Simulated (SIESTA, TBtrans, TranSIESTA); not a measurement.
# Green-function transport: ethenedithiolate between two Cu chains, part 5 of 5

How does ethenedithiolate between two Cu chains carry current as the voltage rises? The current runs along the third cell vector; the first and last atoms are layers of the leads.

SIESTA 5.4.2, TranSIESTA 5.4.2 and TBtrans 5.4.2; PBE, numerical atomic orbitals (SZP), PseudoDojo norm-conserving files converted to PSML; Green functions with half-infinite leads (the session's first sound run).

So far, transmission at the Fermi level: step 4 (transmission at zero bias) 0.0109; step 6 (bias -0.3 V) 0.0135; step 11 (bias -0.9 V) 0.0122.

In doubt: a PseudoDojo file used here is known to give poor structures and forces, which bears on pressures, cells, forces and phonons.

## 14. The electrode run with other settings

This step: PBE, numerical atomic orbitals (SZP), PseudoDojo norm-conserving files converted to PSML; periodic bulk run (SIESTA 5.4.2).

System of this step: principal layer of the lead. The cell holds 4 atoms: 4 Cu. Its edges and angles: a = 9.395 Å, b = 9.000 Å, c = 9.200 Å, α = 90.0°, β = 90.0°, γ = 90.0°. Vacuum lies along a and b. The structure's axis is c.

ELEC.fdf

```
SystemLabel ELEC
NumberOfAtoms 4
NumberOfSpecies 4
%block ChemicalSpeciesLabel
  1 29 Cu
  2 16 S
  3 1 H
  4 6 C
%endblock ChemicalSpeciesLabel
LatticeConstant 1.0 Ang
%block LatticeVectors
  9.394686 0.000000 0.000000
  0.000000 9.000000 0.000000
  0.000000 0.000000 9.200000
%endblock LatticeVectors
AtomicCoordinatesFormat Ang
%block AtomicCoordinatesAndAtomicSpecies
  4.697343 4.500000 1.150000 1
  4.697343 4.500000 3.450000 1
  4.697343 4.500000 5.750000 1
  4.697343 4.500000 8.050000 1
%endblock AtomicCoordinatesAndAtomicSpecies
XC.Functional GGA
XC.Authors PBE
PAO.BasisSize SZP
PAO.EnergyShift 0.01 Ry
PAO.SplitNorm 0.15
Mesh.Cutoff 100 Ry
ElectronicTemperature 300 K
Spin non-polarized
MaxSCFIterations 200
SCF.MustConverge true
SCF.DM.Tolerance 0.0001
SCF.H.Tolerance 0.001 eV
SCF.Mixer.Method Pulay
SCF.Mixer.Weight 0.1
SCF.Mixer.History 10
WriteMullikenPop 1
%block kgrid.MonkhorstPack
  1 0 0 0.0
  0 1 0 0.0
  0 0 34 0.0
%endblock kgrid.MonkhorstPack
Diag.ParallelOverK true
TS.HS.Save true
TS.DE.Save true
```

Launch:

```sh
$ OMP_NUM_THREADS=1 mpirun -n 2 siesta ELEC.fdf > main.v0.lead.out
```

What it wrote:

```text
[set-up: chosen lines alone; mixer, timer, moment and ruler lines and repeats of a warning are left out throughout]
                           *  WELCOME TO SIESTA  *
reinit: Reading from file ELEC.fdf
reinit: System Label: ELEC
Semicore shell(s) with  8 electrons included in the valence for Cu
%block PAO.Basis                 # Define Basis set
# WARNING: This information might be incomplete!
Cu                    5                    # Species label, number of l-shells
 n=3   0   1                         # n, l, Nzeta
   2.152
   1.000
 n=4   0   1                         # n, l, Nzeta
   6.292
   1.000
 n=3   1   1                         # n, l, Nzeta
   2.384
   1.000
 n=4   1   1                         # n, l, Nzeta
   6.292
   1.000
 n=3   2   1                         # n, l, Nzeta
   4.057
   1.000
S                     2                    # Species label, number of l-shells
 n=3   0   1                         # n, l, Nzeta
   4.449
   1.000
 n=3   1   1 P   1                   # n, l, Nzeta, Polarization, NzetaPol
   5.501
   1.000
H                     1                    # Species label, number of l-shells
 n=1   0   1 P   1                   # n, l, Nzeta, Polarization, NzetaPol
   5.233
   1.000
C                     2                    # Species label, number of l-shells
 n=2   0   1                         # n, l, Nzeta
   4.484
   1.000
 n=2   1   1 P   1                   # n, l, Nzeta, Polarization, NzetaPol
   5.436
   1.000
%endblock PAO.Basis
siesta: System type = chain
initatomlists: Number of atoms, orbitals, and projectors:      4    52    72
redata: Spin configuration                          = none
redata: Mesh Cutoff                                 =   100.0000 Ry
redata: Max. number of SCF Iter                     =      200
Total number of electrons:    76.000000
siesta: k-grid: Number of k-points = 18
Attempting to read DM from file... Failed...
InitMesh: MESH = 60 x 60 x 60 = 216000
InitMesh: Mesh cutoff (required, used) =   100.000   112.730 Ry
[...]
iscf     Eharris(eV)        E_KS(eV)     FreeEng(eV)     dDmax    Ef(eV) dHmax(eV)
   scf:    1   -20081.465911   -20444.709456   -20444.787229  1.034249  2.241510 53.467101
   scf:    2   -20678.971332   -20613.271308   -20613.309644  0.680666 -1.406854  9.780681
   scf:    3   -20620.190120   -20617.312731   -20617.354636  0.108311 -2.259841  4.581237
   scf:    4   -20616.691181   -20618.011184   -20618.021075  0.156172 -3.544999  2.636464
   scf:    5   -20618.345975   -20618.189709   -20618.208424  0.016157 -3.362887  1.886918
   scf:    6   -20618.397849   -20618.374757   -20618.407513  0.046561 -2.951967  0.089548
   scf:    7   -20618.375227   -20618.374999   -20618.407672  0.000438 -2.955431  0.071393
   scf:    8   -20618.375834   -20618.375642   -20618.407884  0.002971 -2.975608  0.034039
mix: Pulay -- inversion failed, > SVD [rank/size] 4 / 7
   scf:    9   -20618.375393   -20618.375541   -20618.407948  0.000813 -2.969209  0.000845
   scf:   10   -20618.375552   -20618.375546   -20618.407948  0.000028 -2.969339  0.001415
   scf:   11   -20618.375546   -20618.375546   -20618.407948  0.000027 -2.969267  0.001006
   scf:   12   -20618.375619   -20618.375584   -20618.407945  0.000163 -2.970705  0.008529
   scf:   13   -20618.375557   -20618.375571   -20618.407947  0.000087 -2.970054  0.005236
   scf:   14   -20618.375524   -20618.375548   -20618.407949  0.000119 -2.969133  0.000279
   scf:   15   -20618.375547   -20618.375548   -20618.407949  0.000012 -2.969093  0.000084
SCF Convergence by DM+H criterion
max |DM_out - DM_in|         :     0.0000120370
max |H_out - H_in|      (eV) :     0.0000835168
SCF cycle converged after 15 iterations
[...]
siesta: E_KS(eV) =           -20618.3755
[...]
Max    0.000000    constrained
[...]
siesta: Final energy (eV):
siesta:  Band Struct. =   -2769.646293
siesta:       Kinetic =    9549.359853
siesta:       Hartree =   17658.534398
siesta:         Edftu =       0.000000
siesta:       Eso     =       0.000000
siesta:    Ext. field =       0.000000
siesta:         Exch. =   -2421.558280
siesta:         Corr. =    -123.884900
siesta:     Bulk bias =       0.000000
siesta:   Exch.-corr. =   -2545.443180
siesta:  Ion-electron =  -45003.238881
siesta:       Ion-ion =    -277.587738
siesta:       Ekinion =       0.000000
siesta: D3 dispersion =       0.000000
siesta:         Total =  -20618.375548
siesta:         Fermi =      -2.969093
[...]
WARNING: BASIS_ENTHALPY and BASIS_HARRIS_ENTHALPY files are deprecated. They will be removed in future releases.
[...]
Mulliken Atomic Populations:
Atom #   charge [q] valence [e]  Species
     1    -0.000000   19.000000  Cu
     2     0.000000   19.000000  Cu
     3    -0.000000   19.000000  Cu
     4     0.000000   19.000000  Cu
--------------------
 Total    -0.000000
[...]
Job completed
Job completed
```

It took 3.1 s on 2 MPI ranks of Arm Neoverse V2, shared host; peak memory 0.35 GiB.

The run finished with changed settings (mesh = 100, negf = false and bias = [0]); it serves as a test.

## 15. Self-consistent junction, 0 V (run 2)

This step: PBE, numerical atomic orbitals (SZP), PseudoDojo norm-conserving files converted to PSML; periodic run of the junction (SIESTA 5.4.2).

System of this step: ethenedithiolate between two Cu chains. The cell holds 18 atoms: 12 Cu, 2 S, 2 H and 2 C. Cell: a = 9.395 Å, b = 9.000 Å, c = 33.055 Å, α = 90.0°, β = 90.0°, γ = 90.0°. Regions: left electrode layer, 4 atoms (4 Cu); scattering region, 10 atoms (4 Cu, 2 S, 2 H and 2 C); right electrode layer, 4 atoms (4 Cu). Vacuum lies along a and b. The structure's axis is c.

Changed here: mesh cutoff 100 Ry, periodic cell. The real-space mesh must resolve the hardest pseudopotential. The electrode was run again at this level first.

DEV.fdf

```
SystemLabel DEV
NumberOfAtoms 18
NumberOfSpecies 4
%block ChemicalSpeciesLabel
  1 29 Cu
  2 16 S
  3 1 H
  4 6 C
%endblock ChemicalSpeciesLabel
LatticeConstant 1.0 Ang
%block LatticeVectors
  9.394686 0.000000 0.000000
  0.000000 9.000000 0.000000
  0.000000 0.000000 33.055357
%endblock LatticeVectors
AtomicCoordinatesFormat Ang
%block AtomicCoordinatesAndAtomicSpecies
  4.697343 4.500000 1.150000 1
  4.697343 4.500000 3.450000 1
  4.697343 4.500000 5.750000 1
  4.697343 4.500000 8.050000 1
  4.697343 4.500000 10.350000 1
  4.697343 4.500000 12.650000 1
  3.579058 4.500004 14.671272 2
  6.144686 4.500004 15.992797 3
  4.056145 4.500004 16.335130 4
  5.338542 4.500003 16.720227 4
  3.250001 4.500004 17.062561 3
  5.815628 4.500004 18.384086 2
  4.697343 4.500000 20.405357 1
  4.697343 4.500000 22.705357 1
  4.697343 4.500000 25.005357 1
  4.697343 4.500000 27.305357 1
  4.697343 4.500000 29.605357 1
  4.697343 4.500000 31.905357 1
%endblock AtomicCoordinatesAndAtomicSpecies
XC.Functional GGA
XC.Authors PBE
PAO.BasisSize SZP
PAO.EnergyShift 0.01 Ry
PAO.SplitNorm 0.15
Mesh.Cutoff 100 Ry
ElectronicTemperature 300 K
Spin non-polarized
MaxSCFIterations 200
SCF.MustConverge true
SCF.DM.Tolerance 0.0001
SCF.H.Tolerance 0.001 eV
SCF.Mixer.Method Pulay
SCF.Mixer.Weight 0.1
SCF.Mixer.History 10
WriteMullikenPop 1
%block kgrid.MonkhorstPack
  1 0 0 0.0
  0 1 0 0.0
  0 0 5 0.0
%endblock kgrid.MonkhorstPack
%block TS.Elecs
  Left
  Right
%endblock TS.Elecs
%block TS.Elec.Left
  HS ELEC.TSHS
  DM-init bulk
  chemical-potential Left
  semi-inf-direction -A3
  electrode-position 1
  bulk true
  Eta 0.0001 eV
  Out-of-core true
  tbt.Out-of-core false
%endblock TS.Elec.Left
%block TS.Elec.Right
  HS ELEC.TSHS
  DM-init bulk
  chemical-potential Right
  semi-inf-direction +A3
  electrode-position end -1
  bulk true
  Eta 0.0001 eV
  Out-of-core true
  tbt.Out-of-core false
%endblock TS.Elec.Right
%block TS.ChemPots
  Left
  Right
%endblock TS.ChemPots
%block TS.ChemPot.Left
  mu V/2
  contour.eq
    begin
      C-Left
      T-Left
    end
%endblock TS.ChemPot.Left
%block TS.Contour.C-Left
  part circle
  from -130.0 eV + V/2 to -10 kT + V/2
  points 40
  method g-legendre
%endblock TS.Contour.C-Left
%block TS.Contour.T-Left
  part tail
  from prev to inf
  points 10
  method g-fermi
%endblock TS.Contour.T-Left
%block TS.ChemPot.Right
  mu -V/2
  contour.eq
    begin
      C-Right
      T-Right
    end
%endblock TS.ChemPot.Right
%block TS.Contour.C-Right
  part circle
  from -130.0 eV - V/2 to -10 kT - V/2
  points 40
  method g-legendre
%endblock TS.Contour.C-Right
%block TS.Contour.T-Right
  part tail
  from prev to inf
  points 10
  method g-fermi
%endblock TS.Contour.T-Right
TS.Elecs.Neglect.Principal true
TS.Contours.Eq.Pole 2.5 eV
%block TS.Contours.nEq
  neq
%endblock TS.Contours.nEq
%block TS.Contour.nEq.neq
  part line
  from -|V|/2 - 5 kT to |V|/2 + 5 kT
  delta 0.02 eV
  method mid-rule
%endblock TS.Contour.nEq.neq
SaveElectrostaticPotential true
DM.UseSaveDM true
SolutionMethod diagon
TS.HS.Save true
```

Launch:

```sh
$ OMP_NUM_THREADS=1 mpirun -n 2 siesta DEV.fdf > main.v0.scf0.out
```

What it wrote:

```text
[set-up: chosen lines alone; mixer, timer, moment and ruler lines and repeats of a warning are left out throughout]
                           *  WELCOME TO SIESTA  *
reinit: Reading from file DEV.fdf
reinit: System Label: DEV
Semicore shell(s) with  8 electrons included in the valence for Cu
# WARNING: This information might be incomplete!
siesta: System type = chain
initatomlists: Number of atoms, orbitals, and projectors:     18   200   278
redata: Spin configuration                          = none
redata: Mesh Cutoff                                 =   100.0000 Ry
redata: Max. number of SCF Iter                     =      200
Total number of electrons:   250.000000
siesta: k-grid: Number of k-points = 3
Attempting to read DM from file... Failed...
InitMesh: MESH = 60 x 60 x 200 = 720000
InitMesh: Mesh cutoff (required, used) =   100.000   101.176 Ry
[...]
iscf     Eharris(eV)        E_KS(eV)     FreeEng(eV)     dDmax    Ef(eV) dHmax(eV)
   scf:    1   -59494.496078   -61726.252624   -61726.581073  1.177269  2.181588100.061055
   scf:    2   -51082.518062   -59187.318185   -59187.389863  1.818625 -0.761039299.691334
   scf:    3   -61289.991777   -62614.907968   -62614.938401  1.986143 -2.129763 78.521319
   scf:    4   -62464.139937   -62713.784608   -62713.939373  1.035743 -2.485727 44.833318
   scf:    5   -62735.910079   -62780.183810   -62780.310255  0.996878 -3.223708 19.165905
   scf:    6   -62783.751967   -62795.085006   -62795.200067  0.342141 -3.296672 10.637074
   scf:    7   -62799.390749   -62799.834659   -62799.916324  0.264309 -3.342122 12.609864
   scf:    8   -62748.233381   -62793.591524   -62793.744559  0.722827 -2.971990 15.923177
   scf:    9   -62779.668528   -62796.732246   -62796.839433  0.233027 -3.278553 17.223593
   scf:   10   -62806.194934   -62805.565771   -62805.680902  0.141447 -3.323319  6.905080
   scf:   11   -62807.387984   -62806.529209   -62806.638044  0.052747 -3.344854  4.974425
   scf:   12   -62803.315245   -62805.415766   -62805.531050  0.063294 -3.302668  6.402542
   scf:   13   -62800.439030   -62803.187027   -62803.304411  0.041752 -3.257672  8.582266
   scf:   14   -62808.530889   -62806.406650   -62806.513230  0.110790 -3.300723  6.968227
   scf:   15   -62782.814080   -62802.877523   -62802.894440  0.566496 -3.401986  9.256461
   scf:   16   -62807.791184   -62805.621030   -62805.651807  0.102544 -3.331996  6.478595
   scf:   17   -62809.525804   -62807.877594   -62807.927252  0.112942 -3.332854  3.867383
   scf:   18   -62801.632163   -62807.592084   -62807.699441  0.275647 -3.309133  5.231340
   scf:   19   -62809.475785   -62809.033294   -62809.120740  0.063701 -3.358870  1.521282
   scf:   20   -62809.031024   -62809.038204   -62809.127461  0.009081 -3.353182  1.498681
   scf:   21   -62809.235192   -62809.195543   -62809.278292  0.050467 -3.345278  0.327731
   scf:   22   -62809.185878   -62809.194870   -62809.279819  0.007274 -3.335270  0.436255
   scf:   23   -62807.432812   -62808.566266   -62808.665913  0.081175 -3.319803  2.938669
   scf:   24   -62809.291790   -62808.983149   -62809.077299  0.036780 -3.319924  1.649079
   scf:   25   -62809.277309   -62809.183040   -62809.270747  0.036933 -3.316012  0.536386
   scf:   26   -62809.191897   -62809.203045   -62809.286753  0.020297 -3.315049  0.136918
   scf:   27   -62809.204120   -62809.204132   -62809.288561  0.004055 -3.314004  0.060349
   scf:   28   -62809.203713   -62809.204018   -62809.288750  0.001439 -3.313450  0.015208
   scf:   29   -62809.204009   -62809.204023   -62809.288770  0.000273 -3.312568  0.018098
   scf:   30   -62809.204082   -62809.204054   -62809.288774  0.000166 -3.312507  0.017466
   scf:   31   -62809.204130   -62809.204094   -62809.288786  0.000168 -3.312230  0.006409
   scf:   32   -62809.204112   -62809.204103   -62809.288788  0.000053 -3.312273  0.003464
   scf:   33   -62809.204077   -62809.204090   -62809.288789  0.000056 -3.312162  0.002486
   scf:   34   -62809.204088   -62809.204089   -62809.288789  0.000016 -3.312135  0.001978
   scf:   35   -62809.204094   -62809.204092   -62809.288789  0.000027 -3.312138  0.001040
   scf:   36   -62809.204103   -62809.204097   -62809.288789  0.000035 -3.312134  0.000366
SCF Convergence by DM+H criterion
max |DM_out - DM_in|         :     0.0000350269
max |H_out - H_in|      (eV) :     0.0003659876
SCF cycle converged after 36 iterations
[...]
siesta: E_KS(eV) =           -62809.2041
[...]
Max    3.351782    constrained
[...]
siesta: Final energy (eV):
siesta:  Band Struct. =   -8632.900282
siesta:       Kinetic =   29093.067492
siesta:       Hartree =   54627.490781
siesta:         Edftu =       0.000000
siesta:       Eso     =       0.000000
siesta:    Ext. field =       0.000000
siesta:         Exch. =   -7540.605047
siesta:         Corr. =    -398.295293
siesta:     Bulk bias =       0.000000
siesta:   Exch.-corr. =   -7938.900341
siesta:  Ion-electron = -138772.421164
siesta:       Ion-ion =     181.559134
siesta:       Ekinion =       0.000000
siesta: D3 dispersion =       0.000000
siesta:         Total =  -62809.204097
siesta:         Fermi =      -3.312134
siesta: Atomic forces (eV/Ang):
siesta:      1   -0.009783   -0.000000    0.171518
siesta:      2   -0.011769    0.000000    0.260293
siesta:      3    0.014438   -0.000000    0.669154
siesta:      4    0.052136   -0.000000    0.387363
siesta:      5   -0.149079    0.000000   -0.054274
siesta:      6   -0.280514    0.000002    0.899962
siesta:      7   -0.748535    0.000000   -2.562125
siesta:      8    1.940977   -0.000000   -1.935985
siesta:      9   -1.391271   -0.000003   -3.351757
siesta:     10    1.391253   -0.000003    3.351782
siesta:     11   -1.940957   -0.000000    1.935970
siesta:     12    0.748540   -0.000001    2.562097
siesta:     13    0.280507    0.000002   -0.899955
siesta:     14    0.149078    0.000000    0.054285
siesta:     15   -0.052136   -0.000000   -0.387320
siesta:     16   -0.014438   -0.000000   -0.669146
siesta:     17    0.011769    0.000000   -0.260310
siesta:     18    0.009783   -0.000000   -0.171553
siesta: ----------------------------------------
siesta:    Tot   -0.000001   -0.000003   -0.000001
[...]
WARNING: BASIS_ENTHALPY and BASIS_HARRIS_ENTHALPY files are deprecated. They will be removed in future releases.
[...]
Mulliken Atomic Populations:
Atom #   charge [q] valence [e]  Species
     1    -0.003900   19.003900  Cu
     2     0.011851   18.988149  Cu
     3    -0.005161   19.005161  Cu
     4    -0.111046   19.111046  Cu
     5     0.042722   18.957278  Cu
     6     0.239611   18.760389  Cu
     7    -0.024820    6.024820  S
     8     0.177164    0.822836  H
     9    -0.326423    4.326423  C
    10    -0.326423    4.326423  C
    11     0.177164    0.822836  H
    12    -0.024822    6.024822  S
    13     0.239608   18.760392  Cu
    14     0.042718   18.957282  Cu
    15    -0.111044   19.111044  Cu
    16    -0.005155   19.005155  Cu
    17     0.011855   18.988145  Cu
    18    -0.003898   19.003898  Cu
--------------------
 Total    -0.000000
[...]
dhscf: Vacuum level (max, mean) =    1.316283    0.103479 eV
[...]
Job completed
Job completed
```

It took 13 s on 2 MPI ranks; peak memory 0.41 GiB.

The run finished with changed settings (mesh = 100, negf = false and bias = [0]); it serves as a test.

## 16. T(E) at 0 V

This step: PBE, numerical atomic orbitals (SZP), PseudoDojo norm-conserving files converted to PSML; Hamiltonian of the periodic cell between leads' self-energies (TBtrans 5.4.2).

TBT.fdf

```
TS.Voltage 0 eV
TBT.HS DEV.TSHS
%block TBT.k
  1 0 0 0.0
  0 1 0 0.0
  0 0 1 0.0
%endblock TBT.k
%block TBT.Contour.line
  from -2.0125 eV to 2.0125 eV
  delta 0.025 eV
  method mid-rule
%endblock TBT.Contour.line
TBT.T.Bulk true
TBT.DOS.Gf true
TBT.T.Eig 3
TBT.Elecs.Eta 0.0001 eV
TBT.DOS.A true
TBT.Current.Orb true
%include DEV.fdf
```

Launch:

```sh
$ OMP_NUM_THREADS=1 mpirun -n 2 tbtrans TBT.fdf > main.v0.tbt0.out
```

What it wrote:

```text
[set-up: chosen lines alone; mixer, timer, moment and ruler lines and repeats of a warning are left out throughout]
                           *  WELCOME TO TBtrans  *
reinit: Reading from file TBT.fdf
reinit: System Label: DEV
tbt: Number of transport k-points = 1
tbt: Electronic temperature (reference)             =  300.0000 K
tbt: No applied bias
tbt:           >> Electrodes <<
tbt: >> Left
tbt:   Chemical shift                               =    0.000000 eV
tbt:   Electronic temperature                       =  300.000000 K
tbt:   Electrode self-energy imaginary Eta          =  0.1000E-03 eV
tbt: >> Right
tbt:   Chemical shift                               =    0.000000 eV
tbt:   Electronic temperature                       =  300.000000 K
tbt:   Electrode self-energy imaginary Eta          =  0.1000E-03 eV
ts:              >> TBtrans contour <<
 Left principal cell is perfect!
 Right principal cell is perfect!
Region (10): [A]-device
  [ 5 -- 14 ]
  [ 1 -- 4 ]
  [ 5 -- 6 ]
  [ 15 -- 18 ]
  [ 13 -- 14 ]
Region (4): [TRI] device region
tbt: [memory] sum of electrode and sparse: 604.219 kB
tbt: Estimated file size of DEV.TBT.nc: 3.821 MB
[...]
Currents (ensure entire Fermi function window):
Left -> Right, V [V] / I [A]:  0.00000     V /  0.00000     A
Left -> Right, V [V] / P [W]:  0.00000     V /  0.00000     W
```

The job ended after 2 s (2 MPI ranks; peak memory 0.22 GiB).

The run finished with changed settings (mesh = 100, negf = false and bias = [0]); it serves as a test.

Side by side:

```csv
quantity,this run,sound run,difference
transmission at the Fermi level,0.010975,0.010949,2.5e-5
open channels of the lead,0.99953,0.99954,-1.5e-5
conductance (G₀),0.10572,0.10778,-0.00206
thermopower (μV/K),172.67,169.51,3.16
```

## 17. What came out

| Quantity | Value |
| --- | --- |
| conductance, first run | 0.108 G₀ |
| current at -0.9 V, first run | -1.47 μA |

The junction conducts 0.108 G0 at zero bias and carries -1.47 μA at -0.9 V. The junction passes 5.5 % of what the lead's channels allow (their thermal mean is 1.95). A band edge or a sharp feature lies within a few thermal energies of the Fermi level, so the conductance differs from T(E_F), and it and the thermopower move with small shifts of the levels. At -0.9 V the self-consistent current is 0.12 times what the zero-bias transmission gives. The geometry stands as built, unrelaxed; at zero bias the first case bears forces up to 3.6 eV/Å on atoms away from the electrode layers. Semilocal functionals misplace molecular levels, as a rule towards the Fermi level. Under bias the drop is one-sided, so the current's departure from the zero-bias estimate wants care. A band edge of the lead lies within 0.04 eV of the Fermi level in the case first run, so small shifts move those values. In the first case T(E) lies between 0.0065 and 0.40 within 0.08 eV of the Fermi level, so small shifts of the levels move the conductance much. The leads are evenly spaced chains of single atoms, an idealisation: real ones can dimerise or buckle, and some carry moments.

[Logs are printed without paths, hosts, clocks, repeated set-up lines and the standing remarks that a program may print on its own settings, such as how far it seeks lower states.]

[Hosts, paths, dates, database ids (printed as entryN), source tags and the programs' standing remarks are cut or masked in the printed files.]

[The hand estimate by Mott's formula is printed only where it lies within 25 % of the full integral.]
